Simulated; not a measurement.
# The 3-layer 1T-HfS2 (AA) under a gate

Aim: charge, voltage and capacitance of the 3-layer 1T-HfS2 (AA) in a field-effect set-up.

Program: an electronic-structure code. Level of theory: plane-wave DFT, PBE-D3(BJ), built-in PAW. Results are calculated unless marked as measured.

Most raw output is cut from this account.

### 1. Starting point

The cell holds 9 atoms: 6 S and 3 Hf. Its edges and angles: a = 3.640 Å, b = 3.640 Å, c = 62.236 Å, α = 90.0°, β = 90.0°, γ = 120.0°. Regions: layer 1: 1T-HfS2, 3 atoms (2 S and 1 Hf); layer 2: 1T-HfS2, 3 atoms (2 S and 1 Hf); layer 3: 1T-HfS2, 3 atoms (2 S and 1 Hf). Vacuum lies along c.

### 2. Relaxing the slab

The starting cell is a guess, so the in-plane lattice and the atoms are relaxed first, with the slab cut off from its images along the normal.

Contents of input.yaml:

```yaml
crystal:
  lattice:
    - [3.64, 0.0, 0.0]
    - [-1.82, 3.1523324698, 0.0]
    - [0.0, 0.0, 62.2364775752]
  atoms:
    - { symbol: S, position: [0.6666666667, 0.3333333333, 0.3743785141] }
    - { symbol: Hf, position: [0.0, 0.0, 0.4001845954] }
    - { symbol: S, position: [0.3333333333, 0.6666666667, 0.4259906766] }
    - { symbol: S, position: [0.6666666667, 0.3333333333, 0.4741939188] }
    - { symbol: Hf, position: [0.0, 0.0, 0.5] }
    - { symbol: S, position: [0.3333333333, 0.6666666667, 0.5258060812] }
    - { symbol: S, position: [0.6666666667, 0.3333333333, 0.5740093234] }
    - { symbol: Hf, position: [0.0, 0.0, 0.5998154046] }
    - { symbol: S, position: [0.3333333333, 0.6666666667, 0.6256214859] }
  periodic: [true, true, false]
kpoints:
  mp_grid: { grid: [12, 12, 1] }
hamiltonian:
  xc: pbe
  dispersion: d3bj
scf:
  occupations: { method: fermi_dirac, width: 0.05 }
  convergence: { dr2_threshold: 1.0e-09 }
relax:
  f_tol: 0.004
  max_steps: 90
  cell: {}
output:
  write_potential: true
  write_density: true
  volumetric_format: npy
```

Started as:

```sh
> dft run input.yaml --threads 8 --pin off --max-ram 12288MiB --backend cpu --events-out ev --progress --plain --runs-dir out
```

Elapsed: 74 s, on 8 threads of Arm Neoverse V2, shared host; peak memory 2.6 GiB.

The steps of the relaxation:

```csv
step,energy less that of the first step (eV),largest force component (eV/Å),volume (Å³)
1,0.0000,1.7523,714.13
2,-0.7833,0.6131,702.53
3,-0.8905,0.0737,703.96
4,-0.9187,0.0667,700.96
5,-0.9219,0.0228,701.88
6,-0.9229,0.0061,702.37
7,-0.9231,0.0011,702.33
8*,-0.9226,0.0011,702.33
```

Relaxation steps marked * repeat the geometry before them on a plane-wave basis chosen anew for their cell, so energy and pressure can jump there.

The run keeps the 12 symmetry operations that it works with, so distortions that break them were not tested.

```csv
cell as run,before,after,change
a (Å),3.640,3.610,-0.8 %
b (Å),3.640,3.610,-0.8 %
```

The atoms that moved most (Å, along periodic axes as changes of fractional coordinates times the final cell, across vacuum about the mean position):

```csv
atom,dx,dy,dz,length
S9,0.000,0.000,-0.581,0.581
S1,0.000,0.000,0.581,0.581
Hf8,0.000,0.000,-0.434,0.434
Hf2,0.000,0.000,0.434,0.434
S7,0.000,0.000,-0.284,0.284
S3,0.000,0.000,0.284,0.284
S4,0.000,0.000,0.151,0.151
S6,0.000,0.000,-0.151,0.151
```

The lattice constant a goes from 3.640 to 3.610 Å.

### 3. Gated layer, added electrons 0

The slab is cut off from its images along the normal. A charged sheet stands for each gate, the layer takes the opposite charge, and a barrier ahead of the sheet keeps electrons from leaking to it. The uncharged case sets the zero; a dense mesh is needed because few carriers fill a small part of the zone.

The cell differs from the one that the last finished run ended in (c 62.236 → 60.074 Å).

Contents of input.yaml:

```yaml
crystal:
  lattice:
    - [3.6098041442, 0.0, 0.0]
    - [-1.8049020721, 3.1261820916, 0.0]
    - [0.0, 0.0, 60.073538676]
  atoms:
    - { symbol: S, position: [0.6666666667, 0.3333333333, 0.3795348252] }
    - { symbol: Hf, position: [0.0, 0.0, 0.4038185855] }
    - { symbol: S, position: [0.3333333333, 0.6666666667, 0.4280478405] }
    - { symbol: S, position: [0.6666666667, 0.3333333333, 0.4757808819] }
    - { symbol: Hf, position: [0.0, 0.0, 0.5] }
    - { symbol: S, position: [0.3333333333, 0.6666666667, 0.5242191181] }
    - { symbol: S, position: [0.6666666667, 0.3333333333, 0.5719521595] }
    - { symbol: Hf, position: [0.0, 0.0, 0.5961814145] }
    - { symbol: S, position: [0.3333333333, 0.6666666667, 0.6204651748] }
  periodic: [true, true, false]
  symmetry: { detect: true }
kpoints:
  mp_grid: { grid: [48, 48, 1] }
  band_path:
    path: [[0, 0, 0], [0.5, 0, 0], [0.33333333, 0.33333333, 0], [0, 0, 0]]
    npoints: 16
hamiltonian:
  xc: pbe
  dispersion: d3bj
scf:
  occupations: { method: fermi_dirac, width: 0.02585 }
  convergence: { dr2_threshold: 1.0e-10 }
output:
  forces: true
  eigenvalues: true
  dos: { projected: true, e_range: [-3, 3], de: 0.01 }
  write_potential: true
  write_density: true
  volumetric_format: npy
  elf: true
external_charges:
  - { charge: 0, barrier: 10, axis: 3, height: 41.774, sigma: 0.25 }
```

Run time: 4.9 min. Hardware: 8 threads; peak memory 6.5 GiB.

Numbers from this step:

| Property | Result |
| --- | --- |
| gap on the k-mesh | 1.091 eV |
| gap along the path | 1.091 eV |
| smallest direct gap along the path | 1.914 eV |
| gap, the smaller of path and mesh | 1.091 eV |
| potential beyond the upper barrier and gate, less the barrier, from the Fermi level | 5.769 eV |

Running mean over a fixed 2.5 Å (it still follows the layers) of the planar mean; beyond a gate it holds the 10 eV model barrier. Table of electron's electrostatic potential energy less the Fermi level by z:

z (Å), electron's electrostatic potential energy less the Fermi level (eV) and a bar from the least value:
```
        6        5.8 #################
        8        5.8 #################
       10        5.8 #################
       12        5.8 #################
       14        5.8 #################
       16        5.8 #################
       18        5.8 #################
       20        5.7 #################
       22        0.6 ###########
       24       -8.0 
       26       -2.1 #######
       28       -0.7 #########
       30       -7.8 
       32       -1.0 #########
       34       -1.7 ########
       36       -8.0 
       38        0.3 ##########
       40        5.7 #################
       42       11.4 #########################
       44       15.8 ##############################
       46       15.8 ##############################
       48       15.8 ##############################
       50       15.8 ##############################
       52       15.8 ##############################
       54       15.8 ##############################
       56       15.8 ##############################
```

The density of states has structure finer than the step of the table below, so its rows give means over 0.1 eV, whole bins alone (the curve runs from -3 to 2.54 eV). Peaks (eV: height): -2.95: 26.6, -2.85: 21.0, -2.73: 16.9, -2.43: 10.1, -1.89: 11.8, -1.49: 10.4, -1.04: 8.99.

Density of states against energy, zero at the Fermi level of the run, which the smearing sets inside the gap; means over each step:

energy (eV), density of states (states/eV a cell) and a bar:
```
     -2.9       15.6 ##############################
     -2.8       12.4 ########################
     -2.7       13.3 ##########################
     -2.6        8.9 #################
     -2.5        6.3 ############
     -2.4        7.0 ##############
     -2.3        6.1 ############
     -2.2        6.2 ############
     -2.1        7.9 ###############
     -2.0        7.5 ##############
     -1.9        9.7 ###################
     -1.8        9.9 ###################
     -1.7        9.0 #################
     -1.6        8.6 ################
     -1.5        8.6 #################
     -1.4        7.2 ##############
     -1.3        6.9 #############
     -1.2        3.8 #######
     -1.1        4.9 #########
     -1.0        4.3 ########
     -0.9        2.2 ####
     -0.8        2.1 ####
     -0.7        2.2 ####
     -0.6        2.0 ####
     -0.5        0.0 
     -0.4        0.0 
     -0.3        0.0 
     -0.2        0.0 
     -0.1        0.0 
      0.0        0.0 
      0.1        0.0 
      0.2        0.0 
      0.3        0.0 
      0.4        0.0 
      0.5        0.0 
      0.6        1.1 ##
      0.7        2.9 ######
      0.8        3.2 ######
      0.9        3.4 ######
      1.0        3.5 #######
      1.1        3.7 #######
      1.2        4.0 ########
      1.3        4.3 ########
      1.4        4.8 #########
      1.5        7.2 ##############
      1.6        6.1 ############
      1.7        5.8 ###########
      1.8        4.7 #########
      1.9        4.4 ########
      2.0        4.4 ########
      2.1        4.6 #########
      2.2        4.0 ########
      2.3        3.7 #######
      2.4        3.9 ########
```

Projected DOS per atom over height of the atomic layer and energy from the Fermi level. Layers: S Hf S S Hf S S Hf S from below.

Values in states/eV, 22 rows by 9 columns, each cell a mean:
```
0.17 0.93 0.17 0.16 0.92 0.16 0.17 0.93 0.17
0.15 1.09 0.14 0.13 1.03 0.13 0.14 1.09 0.15
0.15 1.13 0.14 0.14 1.14 0.14 0.14 1.13 0.15
0.18 1.55 0.17 0.17 1.52 0.17 0.17 1.55 0.18
0.17 1.39 0.17 0.17 1.46 0.17 0.17 1.39 0.17
0.15 0.94 0.14 0.15 0.96 0.15 0.14 0.94 0.15
0.13 0.82 0.13 0.13 0.82 0.13 0.13 0.82 0.13
0.08 0.48 0.07 0.08 0.51 0.08 0.07 0.48 0.08
0.00 0.00 0.00 0.00 0.00 0.00 0.00 0.00 0.00
0.00 0.00 0.00 0.00 0.00 0.00 0.00 0.00 0.00
0.00 0.00 0.00 0.00 0.00 0.00 0.00 0.00 0.00
0.00 0.00 0.00 0.00 0.00 0.00 0.00 0.00 0.00
0.22 0.02 0.21 0.34 0.01 0.34 0.21 0.02 0.22
0.30 0.05 0.30 0.42 0.05 0.42 0.30 0.05 0.30
0.84 0.10 0.83 0.47 0.14 0.47 0.83 0.10 0.84
1.07 0.19 1.09 1.13 0.19 1.13 1.09 0.19 1.07
1.32 0.28 1.30 1.23 0.28 1.23 1.30 0.28 1.32
1.49 0.30 1.38 1.26 0.34 1.26 1.38 0.30 1.49
1.02 0.28 0.91 1.13 0.29 1.13 0.91 0.28 1.02
0.81 0.35 0.82 0.99 0.42 0.99 0.82 0.35 0.81
1.47 0.71 1.31 1.28 0.72 1.28 1.31 0.71 1.47
1.99 1.48 1.93 1.57 1.02 1.57 1.93 1.48 1.99
```
Columns: height of the atomic layer (Å) from 22.8 to 37.3 (not evenly spaced); rows upwards: energy from the Fermi level (eV) from -2.98 to 2.52.

The electronic bands at the labelled points (eV, zero at the Fermi level of the run, which the smearing sets inside the gap):

```csv
point,band 54,band 55,band 56,band 57,band 58,band 59,band 60,band 61
Γ,-0.58,-0.58,-0.54,-0.54,1.46,1.46,1.49,1.49
halfway,-1.41,-1.40,-1.16,-0.89,1.03,1.05,1.08,2.74
M,-1.77,-1.63,-1.54,-1.48,0.55,0.63,0.66,3.61
halfway,-2.37,-2.15,-1.96,-1.77,1.37,1.49,1.59,3.33
K,-2.42,-2.36,-2.36,-2.20,2.17,2.26,2.33,2.87
halfway,-2.16,-1.30,-1.19,-1.12,1.70,1.79,1.88,1.97
Γ,-0.58,-0.58,-0.54,-0.54,1.46,1.46,1.49,1.49
```

Electrostatic potential energy in the ca plane at fractional y = 0.000, with atoms of Hf within 0.2 Å of it. With pseudopotentials it is smooth inside the atoms' cores, unlike the true potential.

Ten even steps from '0' (-45 eV) to '9' (0 eV), each cell a mean:
```
99999999999999999999873000058999999987300015
99999999999999999999986211478999999998521147
99999999999999999999988766788999999988876678
99999999999999999998888888888899999888888888
99999999999999999998888888888899999888888888
99999999999999999999888877888899999988887788
99999999999999999999987544678999999998753468
99999999999999999999974100268999999987400026
99999999999999999999872000058999999986200005
```
Columns run along c (16.0 Å, from fractional 0.26 to 0.52 of the cell; values clipped at the 3rd and 97th percentile), rows up along a (3.6 Å). Atoms in or near the plane, at fractional coordinates: Hf at (0.40, 0.00), Hf at (0.50, 0.00).

ELF in the ca plane at fractional y = 0.000, with atoms of Hf within 0.2 Å of it. It is the smooth field of the valence electrons, not physical close to the nuclei.

Values, 5 rows by 16 columns, each cell a mean:
```
0.00 0.00 0.00 0.00 0.00 0.00 0.06 0.15 0.58 0.60 0.15 0.05 0.08 0.17 0.70 0.46
0.00 0.00 0.00 0.00 0.00 0.05 0.39 0.65 0.28 0.28 0.65 0.23 0.35 0.61 0.23 0.36
0.00 0.00 0.00 0.00 0.00 0.10 0.56 0.78 0.44 0.43 0.77 0.32 0.46 0.76 0.33 0.55
0.00 0.00 0.00 0.00 0.00 0.03 0.28 0.53 0.29 0.29 0.52 0.18 0.27 0.48 0.29 0.31
0.00 0.00 0.00 0.00 0.00 0.00 0.03 0.09 0.66 0.67 0.09 0.03 0.04 0.13 0.77 0.52
```
Columns run along c (16.0 Å, from fractional 0.26 to 0.52 of the cell), rows up along a (3.6 Å). Atoms in or near the plane, at fractional coordinates: Hf at (0.40, 0.00), Hf at (0.50, 0.00).

Valence density in the ca plane at fractional y = 0.000, with atoms of Hf within 0.2 Å of it. It is the smooth field of the valence electrons, not physical close to the nuclei.

Values in e/Å³, 5 rows by 16 columns, each cell a mean:
```
 0  0  0  0  0  0  0  0  7  7  0  0  0  0 10  4
 0  0  0  0  0  0  0  0  0  0  0  0  0  0  0  0
 0  0  0  0  0  0  0  0  0  0  0  0  0  0  0  0
 0  0  0  0  0  0  0  0  1  1  0  0  0  0  1  1
 0  0  0  0  0  0  0  0 10 11  0  0  0  0 15  6
```
Columns run along c (16.0 Å, from fractional 0.26 to 0.52 of the cell), rows up along a (3.6 Å). Atoms in or near the plane, at fractional coordinates: Hf at (0.40, 0.00), Hf at (0.50, 0.00).

The gap, the smaller of path and mesh, is 1.091 eV.

### 4. Gated layer, added electrons 1×10¹³ per cm²

input.yaml, as its differences from that of step 3:

```diff
@@ -17,7 +17,5 @@
   symmetry: { detect: true }
+total_charge: -0.011285
 kpoints:
   mp_grid: { grid: [48, 48, 1] }
-  band_path:
-    path: [[0, 0, 0], [0.5, 0, 0], [0.33333333, 0.33333333, 0], [0, 0, 0]]
-    npoints: 16
 hamiltonian:
@@ -31,3 +29,2 @@
   eigenvalues: true
-  dos: { projected: true, e_range: [-3, 3], de: 0.01 }
   write_potential: true
@@ -35,4 +32,4 @@
   volumetric_format: npy
-  elf: true
 external_charges:
   - { charge: 0, barrier: 10, axis: 3, height: 41.774, sigma: 0.25 }
+  - { charge: 0.011285, axis: 3, height: 43.274, sigma: 0.5 }
```

The job ended after 5 min (8 threads; peak memory 6.5 GiB; 40 min of CPU time).

Numbers from this step:

| Quantity | Value |
| --- | --- |
| energy at zero smearing | -52593.2489 eV |
| potential beyond the upper barrier and gate, less the barrier, from the Fermi level | 4.280 eV |

Against the uncharged case this takes +1.49 V.

### 5. Gated layer, added electrons -1×10¹³ per cm²

input.yaml, as its differences from that of step 4:

```diff
@@ -17,3 +17,3 @@
   symmetry: { detect: true }
-total_charge: -0.011285
+total_charge: 0.011285
 kpoints:
@@ -34,2 +34,2 @@
   - { charge: 0, barrier: 10, axis: 3, height: 41.774, sigma: 0.25 }
-  - { charge: 0.011285, axis: 3, height: 43.274, sigma: 0.5 }
+  - { charge: -0.011285, axis: 3, height: 43.274, sigma: 0.5 }
```

It took 5.1 min on 8 threads; peak memory 6.5 GiB.

Against the uncharged case this takes -1.50 V.

### 6. Gated layer, added electrons 3×10¹³ per cm²

input.yaml, as its differences from that of step 5:

```diff
@@ -17,3 +17,3 @@
   symmetry: { detect: true }
-total_charge: 0.011285
+total_charge: -0.033855
 kpoints:
@@ -34,2 +34,2 @@
   - { charge: 0, barrier: 10, axis: 3, height: 41.774, sigma: 0.25 }
-  - { charge: -0.011285, axis: 3, height: 43.274, sigma: 0.5 }
+  - { charge: 0.033855, axis: 3, height: 43.274, sigma: 0.5 }
```

Wall time 5.3 min (8 threads); peak memory 6.5 GiB; 42 min of CPU time.

Against the uncharged case this takes +3.36 V.

### 7. Gated layer, added electrons -3×10¹³ per cm²

input.yaml, as its differences from that of step 6:

```diff
@@ -17,3 +17,3 @@
   symmetry: { detect: true }
-total_charge: -0.033855
+total_charge: 0.033855
 kpoints:
@@ -34,2 +34,2 @@
   - { charge: 0, barrier: 10, axis: 3, height: 41.774, sigma: 0.25 }
-  - { charge: 0.033855, axis: 3, height: 43.274, sigma: 0.5 }
+  - { charge: -0.033855, axis: 3, height: 43.274, sigma: 0.5 }
```

It took 5.2 min on 8 threads; peak memory 6.6 GiB; 41 min of CPU time.

Against the uncharged case this takes -3.41 V.

### 8. Gated layer, added electrons 10×10¹³ per cm²

input.yaml, as its differences from that of step 7:

```diff
@@ -17,5 +17,8 @@
   symmetry: { detect: true }
-total_charge: 0.033855
+total_charge: -0.112849
 kpoints:
   mp_grid: { grid: [48, 48, 1] }
+  band_path:
+    path: [[0, 0, 0], [0.5, 0, 0], [0.33333333, 0.33333333, 0], [0, 0, 0]]
+    npoints: 16
 hamiltonian:
@@ -29,2 +32,3 @@
   eigenvalues: true
+  dos: { projected: true, e_range: [-3, 3], de: 0.01 }
   write_potential: true
@@ -32,4 +36,5 @@
   volumetric_format: npy
+  elf: true
 external_charges:
   - { charge: 0, barrier: 10, axis: 3, height: 41.774, sigma: 0.25 }
-  - { charge: -0.033855, axis: 3, height: 43.274, sigma: 0.5 }
+  - { charge: 0.112849, axis: 3, height: 43.274, sigma: 0.5 }
```

It took 11 min on 8 threads; peak memory 6.5 GiB; 88 min of CPU time.

Against the uncharged case this takes +9.65 V.

(Continued in part 2 of 2.)

[Logs are printed without paths, hosts, clocks, repeated set-up lines and the standing remarks that a program may print on its own settings, such as how far it seeks lower states.]

[Hosts, paths, dates, database ids (printed as entryN), source tags and the programs' standing remarks are cut or masked in the printed files.]

[Maps of the electrostatic potential energy from the program leave out the sawtooth potential of an applied field or a dipole correction, so their vacuum need not be flat; planar profiles and work functions include it.]
